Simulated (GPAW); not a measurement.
**YCl3 monolayer: work function by functional and basis**

Aim: the work function of both faces of YCl3 monolayer, and its spread over functionals and bases. Where a layer proves gapped, the work function hangs on where the smearing puts the Fermi level, and the band edges take its place.

Method: GPAW, PAW setups; layer in a repeated cell with vacuum, relaxation of atoms and in-plane cell, in the first sound run; inputs show where later runs differ, in GPAW 26.7.0.

### 1. Set-up

The cell holds 8 atoms: 6 Cl and 2 Y. Cell: a = 7.168 Å, b = 7.168 Å, c = 17.268 Å, α = 90.0°, β = 90.0°, γ = 120.0°. Vacuum lies along c.

### 2. Relaxation

The atoms are relaxed first, since the surface dipole, and with it the work function, follows the positions of the outer layers.

File run.py:

```python
import json
import numpy as np
from ase import Atoms
from ase.filters import FrechetCellFilter
from ase.optimize import BFGS
from gpaw import GPAW, PW

slab = Atoms(
    ['Cl', 'Cl', 'Cl', 'Y', 'Y', 'Cl', 'Cl', 'Cl'],
    positions=[
        [4.58720, 0.00000, 7.00000],
        [-2.29360, 3.97263, 7.00000],
        [1.29015, 2.23461, 7.00000],
        [-0.00000, 4.13816, 8.63419],
        [3.58375, 2.06908, 8.63419],
        [2.58030, 0.00000, 10.26838],
        [-1.29015, 2.23461, 10.26838],
        [2.29360, 3.97263, 10.26838]],
    cell=[[7.1675, 0.0, 0.0], [-3.58375, 6.20724, 0.0], [0.0, 0.0, 17.2684]],
    pbc=[True, True, True])

slab.calc = GPAW(mode=PW(600), xc='PBE', kpts={'size': (6, 6, 1), 'gamma': True},
                 occupations={'name': 'fermi-dirac', 'width': 0.05}, nbands='160%',
                 convergence={'density': 1e-05}, maxiter=200,
                 symmetry={'tolerance': 1e-3}, txt='slab.txt')
result = {}
# The in-plane cell is free; stress needs a cell that repeats along all three vectors
path = []
opt = BFGS(FrechetCellFilter(slab, mask=[1, 1, 0, 0, 0, 1]), maxstep=0.2)
opt.attach(lambda: path.append((slab.get_potential_energy(), slab.positions.tolist(), slab.get_forces().tolist())))
result['relaxed'] = bool(opt.run(fmax=0.02, steps=45))
result['path'] = path
result['cell'] = slab.cell.tolist()
print('in-plane lattice', slab.cell.cellpar().round(4)[[0, 1, 5]])
energy = slab.get_potential_energy()
fermi = slab.calc.get_fermi_level()
v = slab.calc.get_electrostatic_potential().mean((0, 1)) - fermi
n = slab.calc.get_pseudo_density().mean((0, 1))
L = slab.cell[2, 2]
z = np.arange(len(v)) * L / len(v)
low, high = slab.positions[:, 2].min(), slab.positions[:, 2].max()
below, above = np.interp([low - 4.8, high + 4.8], z, v)
slopes = [np.interp(x, z, np.gradient(v, z)) for x in (low - 4.8, high + 4.8)]
eps = np.array([[slab.calc.get_eigenvalues(k, s) for k in range(len(slab.calc.get_ibz_k_points()))]
                for s in range(slab.calc.get_number_of_spins())]) - fermi
top, bottom = eps[eps < 0].max(), eps[eps > 0].min()
dipole = slab.get_dipole_moment()[2]
print(f'energy {energy:.4f} eV, Fermi level {fermi:.4f} eV, dipole {dipole:.5f} e A')
print(f'potential 4.8 A off the faces, from the Fermi level: lower {below:.4f} eV, upper {above:.4f} eV')
print(f'slope of the potential there: lower {slopes[0]:.5f}, upper {slopes[1]:.5f} eV/A')
print(f'nearest levels on the mesh: {top:.4f} and {bottom:.4f} eV')
print('magnetic moment', round(slab.get_magnetic_moment(), 3))
result.update(energy=energy, fermi=fermi, dipole=dipole, below=below, above=above, slopes=slopes, edges=[top, bottom],
              z=z.tolist(), v=v.tolist(), n=n.tolist(), positions=slab.positions.tolist(),
              forces=slab.get_forces(apply_constraint=False).tolist(), moments=slab.get_magnetic_moments().tolist())
json.dump(result, open('result.json', 'w'))
```

Command:

```
OMP_NUM_THREADS=1 OPENBLAS_NUM_THREADS=1 python run.py
```

Output:

```text
Step          Energy          fmax
BFGS:    0      -37.847959        1.289369
BFGS:    1      -38.018083        1.187819
BFGS:    2      -38.800821        0.298442
BFGS:    3      -38.829827        0.132243
BFGS:    4      -38.831497        0.084299
BFGS:    5      -38.831770        0.075281
BFGS:    6      -38.833321        0.060238
BFGS:    7      -38.835006        0.070021
BFGS:    8      -38.836531        0.050205
BFGS:    9      -38.837121        0.017228
in-plane lattice [  6.9582   6.9582 120.    ]
energy -38.8371 eV, Fermi level -2.7657 eV, dipole -0.00053 e A
potential 4.8 A off the faces, from the Fermi level: lower 5.5098 eV, upper 5.5105 eV
slope of the potential there: lower -0.00017, upper -0.00013 eV/A
nearest levels on the mesh: -2.8782 and 2.2589 eV
magnetic moment 0.0
```

Elapsed: 30 min, on 1 thread of Arm Neoverse V1, shared host; peak memory 0.95 GiB.

This step gave:

* dipole along the normal: -5.35e-4 e·Å
* levels nearest the Fermi level on the mesh: -2.878, 2.259 eV from the Fermi level

Electrostatic potential energy of an electron (without an applied field's), less the Fermi level, planar mean against z:

```
z (Å)  electrostatic potential energy of an electron (without an applied field's), less the Fermi level, planar mean (eV)
  0.0                                                                                                                5.51
  0.5                                                                                                                5.51
  1.0                                                                                                                5.51
  1.5                                                                                                                5.51
  2.0                                                                                                                5.51
  2.5                                                                                                                5.51
  3.0                                                                                                                5.51
  3.5                                                                                                                5.51
  4.0                                                                                                                5.51
  4.5                                                                                                                5.51
  5.0                                                                                                                5.49
  5.5                                                                                                                5.38
  6.0                                                                                                                4.80
  6.5                                                                                                                1.67
  7.0                                                                                                               -8.70
  7.5                                                                                                               -5.20
  8.0                                                                                                               -2.51
  8.5                                                                                                               -7.37
  9.0                                                                                                               -5.11
  9.5                                                                                                               -2.20
 10.0                                                                                                               -9.44
 10.5                                                                                                               -3.18
 11.0                                                                                                                3.74
 11.5                                                                                                                5.19
 12.0                                                                                                                5.45
 12.5                                                                                                                5.50
 13.0                                                                                                                5.51
 13.5                                                                                                                5.51
 14.0                                                                                                                5.51
 14.5                                                                                                                5.51
 15.0                                                                                                                5.51
 15.5                                                                                                                5.51
 16.0                                                                                                                5.51
 16.5                                                                                                                5.51
 17.0                                                                                                                5.51
```

The pseudo valence density, planar mean oscillates, so the rows of the table below give means over windows of 0.5 Å about each position, cut where the curve ends. Its maxima inside the range that stand out by 2 % of the span (Å: e/Å³): 6.87: 0.339, 7.40: 0.365, 8.63: 0.447, 9.87: 0.365, 10.40: 0.339. Its minima: 7.05: 0.326, 7.93: 0.263, 9.34: 0.263, 10.22: 0.326.

Pseudo valence density, planar mean against z; means over each step:

```csv
z (Å),"pseudo valence density, planar mean (e/Å³)"
3.5,1.1e-5
4.0,6.0e-5
4.5,3.2e-4
5.0,0.00178
5.5,0.00995
6.0,0.0541
6.5,0.208
7.0,0.330
7.5,0.342
8.0,0.281
8.5,0.398
9.0,0.333
9.5,0.301
10.0,0.344
10.5,0.301
11.0,0.118
11.5,0.0245
12.0,0.00449
12.5,8.2e-4
13.0,1.5e-4
13.5,2.8e-5
```

The relaxation lowered the energy of the cell by 0.989 eV (energies extrapolated to zero smearing; the optimiser's log prints free energies). The largest force left on a free atom is 0.017 eV/Å.

### 3. The slab's potential

The work function is the vacuum plateau of the electrostatic potential less the Fermi level; a dipole layer lets the two faces have plateaus of their own.

This step: GPAW, PAW setups; slab in vacuum (GPAW 26.7.0).

The cell differs from the one that the last finished run ended in (c 17.268 → 16.994 Å).

File run.py:

```python
import json
import numpy as np
from ase import Atoms
from gpaw import GPAW, PW

slab = Atoms(
    ['Cl', 'Cl', 'Cl', 'Y', 'Y', 'Cl', 'Cl', 'Cl'],
    positions=[
        [4.34880, 0.00000, 7.00000],
        [-2.17440, 3.76617, 7.00000],
        [1.30472, 2.25985, 7.00000],
        [-0.00000, 4.01735, 8.49705],
        [3.47912, 2.00867, 8.49705],
        [2.60944, -0.00000, 9.99410],
        [-1.30472, 2.25985, 9.99410],
        [2.17440, 3.76617, 9.99410]],
    cell=[[6.95825, 0.0, 0.0], [-3.47912, 6.02602, 0.0], [0.0, 0.0, 16.9941]],
    pbc=[True, True, False])

slab.calc = GPAW(mode=PW(400), xc='PBE', kpts={'size': (6, 6, 1), 'gamma': True},
                 occupations={'name': 'fermi-dirac', 'width': 0.05}, nbands='160%',
                 convergence={'density': 1e-05}, maxiter=200,
                 poissonsolver={'dipolelayer': 'xy'},
                 symmetry={'tolerance': 1e-3}, txt='slab.txt')
result = {}
energy = slab.get_potential_energy()
fermi = slab.calc.get_fermi_level()
v = slab.calc.get_electrostatic_potential().mean((0, 1)) - fermi
n = slab.calc.get_pseudo_density().mean((0, 1))
L = slab.cell[2, 2]
z = np.arange(len(v)) * L / len(v)
low, high = slab.positions[:, 2].min(), slab.positions[:, 2].max()
below, above = np.interp([low - 4.8, high + 4.8], z, v)
slopes = [np.interp(x, z, np.gradient(v, z)) for x in (low - 4.8, high + 4.8)]
eps = np.array([[slab.calc.get_eigenvalues(k, s) for k in range(len(slab.calc.get_ibz_k_points()))]
                for s in range(slab.calc.get_number_of_spins())]) - fermi
top, bottom = eps[eps < 0].max(), eps[eps > 0].min()
dipole = slab.get_dipole_moment()[2]
print(f'energy {energy:.4f} eV, Fermi level {fermi:.4f} eV, dipole {dipole:.5f} e A')
print(f'potential 4.8 A off the faces, from the Fermi level: lower {below:.4f} eV, upper {above:.4f} eV')
print(f'slope of the potential there: lower {slopes[0]:.5f}, upper {slopes[1]:.5f} eV/A')
print(f'nearest levels on the mesh: {top:.4f} and {bottom:.4f} eV')
print('magnetic moment', round(slab.get_magnetic_moment(), 3))
result.update(energy=energy, fermi=fermi, dipole=dipole, below=below, above=above, slopes=slopes, edges=[top, bottom],
              z=z.tolist(), v=v.tolist(), n=n.tolist(), positions=slab.positions.tolist(),
              forces=slab.get_forces(apply_constraint=False).tolist(), moments=slab.get_magnetic_moments().tolist())
json.dump(result, open('result.json', 'w'))
```

Output:

```text
energy -38.6235 eV, Fermi level -2.9995 eV, dipole 0.00006 e A
potential 4.8 A off the faces, from the Fermi level: lower 5.7884 eV, upper 5.7884 eV
slope of the potential there: lower -0.00005, upper 0.00005 eV/A
nearest levels on the mesh: -2.6013 and 2.5362 eV
magnetic moment 0.0
```

Elapsed: 1.9 min, on 1 thread; peak memory 0.41 GiB.

This step gave:

```yaml
dipole_along_the_normal: 6.35e-5 e·Å
levels_nearest_the_fermi_level_on_the_mesh: -2.601, 2.536 eV from the Fermi level
upper_work_function: 5.788 eV
lower_work_function: 5.788 eV
upper_ionisation_energy: 8.390 eV
```

The electrostatic potential energy of an electron (without an applied field's), less the Fermi level, planar mean by z:

| z (Å) | electrostatic potential energy of an electron (without an applied field's), less the Fermi level, planar mean (eV) |
| --- | --- |
| 0 | 5.79 |
| 1 | 5.79 |
| 2 | 5.79 |
| 3 | 5.79 |
| 4 | 5.79 |
| 5 | 5.75 |
| 6 | 4.64 |
| 7 | -10.0 |
| 8 | -3.38 |
| 9 | -3.32 |
| 10 | -9.99 |
| 11 | 4.67 |
| 12 | 5.75 |
| 13 | 5.79 |
| 14 | 5.79 |
| 15 | 5.79 |
| 16 | 5.79 |

Table of pseudo valence density, planar mean by z:

z (Å), pseudo valence density, planar mean (e/Å³) and a bar from the least value:
```
     0.00      0.000 
     0.64      0.000 
     1.06      0.000 
     1.70      0.000 
     2.34      0.000 
     2.97      0.000 
     3.40      0.000 
     4.04      0.000 
     4.67      0.001 
     5.31      0.007 #
     5.74      0.030 ##
     6.37      0.212 ################
     7.01      0.325 #########################
     7.43      0.348 ###########################
     8.07      0.299 #######################
     8.71      0.392 ##############################
     9.35      0.289 ######################
     9.77      0.361 ############################
    10.41      0.309 ########################
    11.05      0.060 #####
    11.47      0.014 #
    12.11      0.002 
    12.75      0.000 
    13.38      0.000 
    13.81      0.000 
    14.45      0.000 
    15.08      0.000 
    15.72      0.000 
    16.14      0.000 
    16.78      0.000
```

The layer is gapped, so the Fermi level lies somewhere inside the gap, set by smearing and numerics, and these work functions are no property of the material; the band edges below the vacuum level are. The potential is flat to 4.6e-5 eV/Å where it is read, so the vacuum is wide enough.

### 4. Self-consistent run: xc = "RPBE"

The same geometry under RPBE, to see how far the functional moves the levels against the vacuum.

Changes to run.py since step 3:

```diff
@@ -19,3 +19,3 @@
 
-slab.calc = GPAW(mode=PW(400), xc='PBE', kpts={'size': (6, 6, 1), 'gamma': True},
+slab.calc = GPAW(mode=PW(400), xc='RPBE', kpts={'size': (6, 6, 1), 'gamma': True},
                  occupations={'name': 'fermi-dirac', 'width': 0.05}, nbands='160%',
```

Output:

```text
energy -37.0295 eV, Fermi level -2.9250 eV, dipole 0.00006 e A
potential 4.8 A off the faces, from the Fermi level: lower 5.7240 eV, upper 5.7240 eV
slope of the potential there: lower -0.00005, upper 0.00005 eV/A
nearest levels on the mesh: -2.6107 and 2.6283 eV
magnetic moment 0.0
```

Run time: 2 min. Hardware: 1 thread; peak memory 0.41 GiB.

Numbers from this step:

```
dipole along the normal                    : 6.32e-5 e·Å
levels nearest the Fermi level on the mesh : -2.611, 2.628 eV from the Fermi level
upper work function                        : 5.724 eV
lower work function                        : 5.724 eV
upper ionisation energy                    : 8.335 eV
```

The electrostatic potential energy of an electron (without an applied field's), less the Fermi level, planar mean by z:

| z (Å) | electrostatic potential energy of an electron (without an applied field's), less the Fermi level, planar mean (eV) |
| --- | --- |
| 0.0 | 5.72 |
| 0.5 | 5.72 |
| 1.0 | 5.72 |
| 1.5 | 5.72 |
| 2.0 | 5.72 |
| 2.5 | 5.72 |
| 3.0 | 5.72 |
| 3.5 | 5.72 |
| 4.0 | 5.72 |
| 4.5 | 5.72 |
| 5.0 | 5.68 |
| 5.5 | 5.51 |
| 6.0 | 4.58 |
| 6.5 | -0.223 |
| 7.0 | -10.1 |
| 7.5 | -3.05 |
| 8.0 | -3.51 |
| 8.5 | -7.71 |
| 9.0 | -3.45 |
| 9.5 | -3.12 |
| 10.0 | -10.1 |
| 10.5 | -0.107 |
| 11.0 | 4.60 |
| 11.5 | 5.52 |
| 12.0 | 5.69 |
| 12.5 | 5.72 |
| 13.0 | 5.72 |
| 13.5 | 5.72 |
| 14.0 | 5.72 |
| 14.5 | 5.72 |
| 15.0 | 5.72 |
| 15.5 | 5.72 |
| 16.0 | 5.72 |
| 16.5 | 5.72 |

Table of pseudo valence density, planar mean by z:

```
z (Å)  pseudo valence density, planar mean (e/Å³)
 0.00                                      2.0e-6
 0.64                                     -2.0e-6
 1.06                                     -2.0e-6
 1.70                                      2.1e-6
 2.34                                     -1.6e-6
 2.97                                      4.7e-6
 3.40                                      1.4e-5
 4.04                                      9.5e-5
 4.67                                      8.2e-4
 5.31                                     0.00683
 5.74                                      0.0294
 6.37                                       0.212
 7.01                                       0.325
 7.43                                       0.348
 8.07                                       0.299
 8.71                                       0.392
 9.35                                       0.289
 9.77                                       0.361
10.41                                       0.309
11.05                                      0.0604
11.47                                      0.0141
12.11                                     0.00165
12.75                                      2.0e-4
13.38                                      2.1e-5
13.81                                      3.8e-6
14.45                                      2.7e-6
15.08                                     -1.9e-6
15.72                                      2.0e-6
16.14                                      2.0e-6
16.78                                     -2.0e-6
```

Force by atom:

```
atom  x (eV/Å)  y (eV/Å)  z (eV/Å)   size
 Cl1     0.105     0.000    -0.185  0.213
 Cl2    -0.053     0.091    -0.185  0.213
 Cl3    -0.053    -0.091    -0.185  0.213
  Y4     0.000     0.000     0.000  0.000
  Y5     0.000     0.000     0.000  0.000
 Cl6    -0.105     0.000     0.185  0.213
 Cl7     0.053    -0.091     0.185  0.213
 Cl8     0.053     0.091     0.185  0.213
```

The highest filled level lies 2.61 eV under the Fermi level, so the ionisation energy from the upper face is 5.724 + 2.61 = 8.335 eV, against 8.390 eV in the base run.

### 5. Self-consistent run: xc = "LDA"

The same geometry under LDA, to see how far the functional moves the levels against the vacuum.

Changes to run.py since step 4:

```diff
@@ -19,3 +19,3 @@
 
-slab.calc = GPAW(mode=PW(400), xc='RPBE', kpts={'size': (6, 6, 1), 'gamma': True},
+slab.calc = GPAW(mode=PW(400), xc='LDA', kpts={'size': (6, 6, 1), 'gamma': True},
                  occupations={'name': 'fermi-dirac', 'width': 0.05}, nbands='160%',
```

Output:

```text
energy -41.7132 eV, Fermi level -3.2035 eV, dipole 0.00006 e A
potential 4.8 A off the faces, from the Fermi level: lower 5.9799 eV, upper 5.9799 eV
slope of the potential there: lower -0.00004, upper 0.00004 eV/A
nearest levels on the mesh: -2.5710 and 2.3743 eV
magnetic moment 0.0
```

Elapsed: 1.8 min, on 1 thread; peak memory 0.4 GiB.

This step gave:

```
dipole along the normal                    : 6.48e-5 e·Å
levels nearest the Fermi level on the mesh : -2.571, 2.374 eV from the Fermi level
upper work function                        : 5.980 eV
lower work function                        : 5.980 eV
upper ionisation energy                    : 8.551 eV
```

The highest filled level lies 2.57 eV under the Fermi level, so the ionisation energy from the upper face is 5.980 + 2.57 = 8.551 eV, against 8.390 eV in the base run.

(Continued in part 2 of 2.)

[Logs are printed without paths, hosts, clocks, repeated set-up lines and the standing remarks that a program may print on its own settings, such as how far it seeks lower states.]

[Hosts, paths, dates, database ids (printed as entryN), source tags and the programs' standing remarks are cut or masked in the printed files.]
